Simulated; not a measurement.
# Magnetoresistance across the layers: Cu(100) / 2 Ni(100) / 1 Cu(100) / 2 Ni(100) / Cu(100), part 2 of 2

How do magnetoresistance and coupling change with the spacer in Cu(100) / 2 Ni(100) / 1 Cu(100) / 2 Ni(100) / Cu(100)?

unnamed code; plane-wave DFT, PBE, PAW files, collinear spin; ballistic transport by layer matching (Landauer), zero bias; PAW set soft_1.

So far, magnetoresistance (%): step 4 (magnetoresistance, 1-layer spacer) 19.9.

## 7. Antiparallel, 2-layer spacer, spacer layers 2, alignment antiparallel

input.yaml

```yaml
crystal:
  lattice:
    - [2.5561627297, 0.0, 0.0]
    - [0.0, 2.5561627297, 0.0]
    - [0.0, 0.0, 28.3875372907]
  atoms:
    - { symbol: Cu, position: [0.0, 0.0, 0.0318358014] }
    - { symbol: Cu, position: [0.5, 0.5, 0.0955074043] }
    - { symbol: Cu, position: [0.0, 0.0, 0.1591790071] }
    - { symbol: Cu, position: [0.5, 0.5, 0.2228506099] }
    - { symbol: Cu, position: [0.0, 0.0, 0.2865222128] }
    - { symbol: Ni, position: [0.5, 0.5, 0.3478506099], spin: 1.0 }
    - { symbol: Ni, position: [0.0, 0.0, 0.4068358014], spin: 1.0 }
    - { symbol: Cu, position: [0.5, 0.5, 0.4681641986] }
    - { symbol: Cu, position: [0.0, 0.0, 0.5318358014] }
    - { symbol: Ni, position: [0.5, 0.5, 0.5931641986], spin: -1.0 }
    - { symbol: Ni, position: [0.0, 0.0, 0.6521493901], spin: -1.0 }
    - { symbol: Cu, position: [0.5, 0.5, 0.7134777872] }
    - { symbol: Cu, position: [0.0, 0.0, 0.7771493901] }
    - { symbol: Cu, position: [0.5, 0.5, 0.8408209929] }
    - { symbol: Cu, position: [0.0, 0.0, 0.9044925957] }
    - { symbol: Cu, position: [0.5, 0.5, 0.9681641986] }
magnetization:
  spin_polarized: true
kpoints:
  mp_grid: { grid: [16, 16, 1] }
hamiltonian:
  xc: pbe
  pseudopotentials: { kind: paw, paw: { folder: soft_1 } }
scf:
  occupations: { method: fermi_dirac, width: 0.05 }
output:
  transmission:
    leads: [[0, 1]]
    kmesh: [24, 24]
    e_range: [-0.27, 0.27]
    de: 0.036
  write_potential: true
  write_density: true
  volumetric_format: npy
```

On the command line:

```
> dft run input.yaml --threads 8 --pin off --max-ram 15360MiB --backend cpu --events-out ev --progress --plain --runs-dir out
```

Run time: 4.9 min. Hardware: 8 threads of Intel Xeon at 2.70GHz, shared host; peak memory 3.2 GiB.

This step gave:

* free energy: -102860.9820 eV
* energy at zero smearing: -102860.9287 eV
* absolute magnetization: 1.924 μB
* step of the lead's potential: 4.2 meV
* lead conductance per cell: 0.9130 G₀
* conductance of the junction: 6.45e14 S/m²
* junction conductance per cell: 0.5436 G₀
* estimated errors of the junction's conductance: 0.3, 0, 5.7, 4.2, 0.6 % (energy step, band edges, k-mesh, leads' steps, distance from neutral)
* area resistance that the stack adds (contact term taken off, spin by spin): 0.6276 fΩ m²

Per spin. Transmission, zone mean, T up = T down against energy, zero at the Fermi level:

```
energy (eV)  transmission, zone mean, T up = T down
     -0.270                                   0.464
     -0.234                                   0.468
     -0.198                                   0.476
     -0.162                                   0.520
     -0.126                                   0.542
     -0.090                                   0.562
     -0.054                                   0.547
     -0.018                                   0.507
      0.018                                   0.563
      0.054                                   0.567
      0.090                                   0.615
      0.126                                   0.652
      0.162                                   0.666
      0.198                                   0.679
      0.234                                   0.690
      0.270                                   0.703
```

The conductance of the junction is 6.4e14 S/m², 13 % under the 7.4e14 S/m² of the last finished run.

## 8. Magnetoresistance, 2-layer spacer

This step: plane-wave DFT, PBE, PAW files, collinear spin; ballistic transport by layer matching (Landauer), zero bias; (parallel - antiparallel) / antiparallel conductance; PAW set soft_1.

Numbers from this step:

- parallel: 7.43e14
- magnetoresistance: 15.22 %

Parallel films pass 0.743 and antiparallel ones 0.645×10¹⁵ S/m², a magnetoresistance of 15 %: one spin passes both films easily only when they are parallel.

## 9. Coupling energy, 2-layer spacer

This step: plane-wave DFT, PBE, PAW files, collinear spin; ballistic transport by layer matching (Landauer), zero bias; (E parallel - E antiparallel) / 2A, printed in mJ/m^2; PAW set soft_1.

Numbers from this step:

* E parallel less E antiparallel: -0.005302 eV
* coupling of the two films: -6.500 mJ/m²

The parallel state lies lower, by 5.3 meV per cell.

## 10. Parallel, 3-layer spacer, spacer layers 3

The spacer grows to 3 layers, parallel moments first.

This step: plane-wave DFT, PBE, PAW files, collinear spin; ballistic transport by layer matching (Landauer), zero bias; PAW set soft_1.

System of this step: Cu(100) / 2 Ni(100) / 3 Cu(100) / 2 Ni(100) / Cu(100). The cell holds 18 atoms: 14 Cu and 4 Ni. Its edges and angles: a = 2.556 Å, b = 2.556 Å, c = 32.002 Å, α = 90.0°, β = 90.0°, γ = 90.0°. It derives from Cu and Ni. Regions: lead, 11 atoms (11 Cu); films, 7 atoms (4 Ni and 3 Cu). The structure is stacked along c, and the current runs across the ab planes.

input.yaml, the sections that differ from step 7:

```yaml
crystal:
  lattice:
    - [2.5561627297, 0.0, 0.0]
    - [0.0, 2.5561627297, 0.0]
    - [0.0, 0.0, 32.0024972907]
  atoms:
    - { symbol: Cu, position: [0.0, 0.0, 0.0282396712] }
    - { symbol: Cu, position: [0.5, 0.5, 0.0847190135] }
    - { symbol: Cu, position: [0.0, 0.0, 0.1411983558] }
    - { symbol: Cu, position: [0.5, 0.5, 0.1976776982] }
    - { symbol: Cu, position: [0.0, 0.0, 0.2541570405] }
    - { symbol: Ni, position: [0.5, 0.5, 0.3085578626], spin: 1.0 }
    - { symbol: Ni, position: [0.0, 0.0, 0.3608801644], spin: 1.0 }
    - { symbol: Cu, position: [0.5, 0.5, 0.4152809865] }
    - { symbol: Cu, position: [0.0, 0.0, 0.4717603288] }
    - { symbol: Cu, position: [0.5, 0.5, 0.5282396712] }
    - { symbol: Ni, position: [0.0, 0.0, 0.5826404933], spin: 1.0 }
    - { symbol: Ni, position: [0.5, 0.5, 0.6349627951], spin: 1.0 }
    - { symbol: Cu, position: [0.0, 0.0, 0.6893636172] }
    - { symbol: Cu, position: [0.5, 0.5, 0.7458429595] }
    - { symbol: Cu, position: [0.0, 0.0, 0.8023223018] }
    - { symbol: Cu, position: [0.5, 0.5, 0.8588016442] }
    - { symbol: Cu, position: [0.0, 0.0, 0.9152809865] }
    - { symbol: Cu, position: [0.5, 0.5, 0.9717603288] }
# magnetization, kpoints, hamiltonian, scf, output: as in step 7
```

Wall time 3.8 min (8 threads); peak memory 3.8 GiB; 24 min of CPU time.

Numbers from this step:

* free energy: -116111.3489 eV
* energy at zero smearing: -116111.2943 eV
* Fermi energy: 16.59 eV
* magnetization: 1.642 μB
* absolute magnetization: 1.988 μB
* step of the lead's potential: 1.2 meV
* estimated errors of the lead's conductance: 0, 4.6, 0.2 % (band edges, k-mesh, distance from neutral)
* lead conductance per cell: 0.9122 G₀
* conductance of the junction: 7.41e14 S/m²
* junction conductance per cell: 0.6252 G₀
* estimated errors of the junction's conductance: 0.2, 0, 4.5, 0.8, 0.9 % (energy step, band edges, k-mesh, leads' steps, distance from neutral)
* area resistance that the stack adds (contact term taken off, spin by spin): 0.3069 fΩ m²

Per spin. Table of transmission, zone mean by energy, zero at the Fermi level:

```
energy (eV)   T up  T down
     -0.270  0.682   0.404
     -0.234  0.709   0.408
     -0.198  0.711   0.423
     -0.162  0.715   0.519
     -0.126  0.716   0.538
     -0.090  0.743   0.527
     -0.054  0.739   0.505
     -0.018  0.753   0.463
      0.018  0.762   0.496
      0.054  0.780   0.539
      0.090  0.765   0.587
      0.126  0.776   0.632
      0.162  0.788   0.651
      0.198  0.791   0.663
      0.234  0.782   0.685
      0.270  0.799   0.690
```

The conductance of the junction is 7.4e14 S/m², 15 % over the 6.4e14 S/m² of the last finished run.

## 11. Antiparallel, 3-layer spacer, spacer layers 3, alignment antiparallel

Changes to input.yaml since step 10:

```diff
@@ -16,4 +16,4 @@
     - { symbol: Cu, position: [0.5, 0.5, 0.5282396712] }
-    - { symbol: Ni, position: [0.0, 0.0, 0.5826404933], spin: 1.0 }
-    - { symbol: Ni, position: [0.5, 0.5, 0.6349627951], spin: 1.0 }
+    - { symbol: Ni, position: [0.0, 0.0, 0.5826404933], spin: -1.0 }
+    - { symbol: Ni, position: [0.5, 0.5, 0.6349627951], spin: -1.0 }
     - { symbol: Cu, position: [0.0, 0.0, 0.6893636172] }
```

It took 5.9 min on 8 threads; peak memory 3.9 GiB.

Numbers from this step:

| Item | Value |
| --- | --- |
| free energy | -116111.3492 eV |
| energy at zero smearing | -116111.2944 eV |
| absolute magnetization | 2.018 μB |
| lead conductance per cell | 0.9119 G₀ |
| conductance of the junction | 6.45e14 S/m² |
| junction conductance per cell | 0.5437 G₀ |
| estimated errors of the junction's conductance | 0.3, 0, 5.5, 1.1, 1.6 % (energy step, band edges, k-mesh, leads' steps, distance from neutral) |
| area resistance that the stack adds (contact term taken off, spin by spin) | 0.6263 fΩ m² |

Per spin. The transmission, zone mean, T up = T down by energy, zero at the Fermi level:

```
energy (eV)  transmission, zone mean, T up = T down
     -0.270                                   0.479
     -0.234                                   0.472
     -0.198                                   0.474
     -0.162                                   0.528
     -0.126                                   0.562
     -0.090                                   0.571
     -0.054                                   0.555
     -0.018                                   0.513
      0.018                                   0.558
      0.054                                   0.557
      0.090                                   0.602
      0.126                                   0.653
      0.162                                   0.677
      0.198                                   0.684
      0.234                                   0.693
      0.270                                   0.702
```

The conductance of the junction is 6.4e14 S/m², 13 % under the 7.4e14 S/m² of the last finished run.

## 12. The ladder

Times are for 8 threads of Intel Xeon at 2.70GHz, shared host. The runs compared:

```
no.  spacer layers     alignment  conductance of the junction (S/m²)  magnetization (μB)     time  memory (GiB)
  1              1      parallel                             7.74e14               1.779  3.5 min           3.1
  2              1  antiparallel                             6.45e14            -6.45e-6  4.7 min           3.1
  3              2      parallel                             7.43e14               1.648  3.5 min           3.1
  4              2  antiparallel                             6.45e14            -4.02e-5  4.9 min           3.2
  5              3      parallel                             7.41e14               1.642  3.8 min           3.8
  6              3  antiparallel                             6.45e14            -9.05e-6  5.9 min           3.9
```

## 13. Magnetoresistance, 3-layer spacer

This step: plane-wave DFT, PBE, PAW files, collinear spin; ballistic transport by layer matching (Landauer), zero bias; (parallel - antiparallel) / antiparallel conductance; PAW set soft_1.

This step gave:

```
parallel          : 7.41e14
magnetoresistance : 15.00 %
```

Parallel films pass 0.741 and antiparallel ones 0.645×10¹⁵ S/m², a magnetoresistance of 15 %: one spin passes both films easily only when they are parallel.

## 14. Coupling energy, 3-layer spacer

This step: plane-wave DFT, PBE, PAW files, collinear spin; ballistic transport by layer matching (Landauer), zero bias; (E parallel - E antiparallel) / 2A, printed in mJ/m^2; PAW set soft_1.

This step gave:

```
E parallel less E antiparallel : 1.12e-4 eV
coupling of the two films      : 0.1374 mJ/m²
```

The antiparallel state lies lower, by 0.11 meV per cell, too little to trust at these settings.

## 15. Magnetoresistance against the spacer

This step: plane-wave DFT, PBE, PAW files, collinear spin; ballistic transport by layer matching (Landauer), zero bias; against the spacer's thickness; PAW set soft_1.

The magnetoresistance by spacer:

```
spacer (layers)  magnetoresistance (%)
          1.000                   19.9
          2.000                   15.2
          3.000                   15.0
```

## 16. Coupling against the spacer

Coupling of the two films against spacer:

```
spacer (layers)  coupling of the two films (mJ/m²)
          1.000                              -8.59
          2.000                              -6.50
          3.000                              0.137
```

## 17. What came out

```json
{
 "magnetoresistance, 1 spacer layers": "19.9 %",
 "magnetoresistance, 2 spacer layers": "15.2 %",
 "magnetoresistance, 3 spacer layers": "15.0 %",
 "E parallel less E antiparallel, 1 spacer layers": "-7.00 meV",
 "E parallel less E antiparallel, 2 spacer layers": "-5.30 meV",
 "E parallel less E antiparallel, 3 spacer layers": "0.112 meV"
}
```

**Reading.** The ballistic magnetoresistance lies between 15 and 20 % over these spacers. The energy difference changes sign 1 time along the series. Oscillations are known from such multilayers, but so few spacers, one k-point along the stack and the coupling across the lead don't show one. The cell repeats, so the films also couple across the lead, and with one k-point along the stack and this mesh differences under about 1 meV aren't converged. Interfaces are ideal and not relaxed. One magnetic start was tried for each arrangement, and the two spins conduct in parallel without mixing. Ni(100) is stretched by 2.6 % in plane to fit Cu(100), at its own atomic volume.

[Logs are printed without paths, hosts, clocks, repeated set-up lines and the standing remarks that a program may print on its own settings, such as how far it seeks lower states.]

[Hosts, paths, dates, database ids (printed as entryN), source tags and the programs' standing remarks are cut or masked in the printed files.]
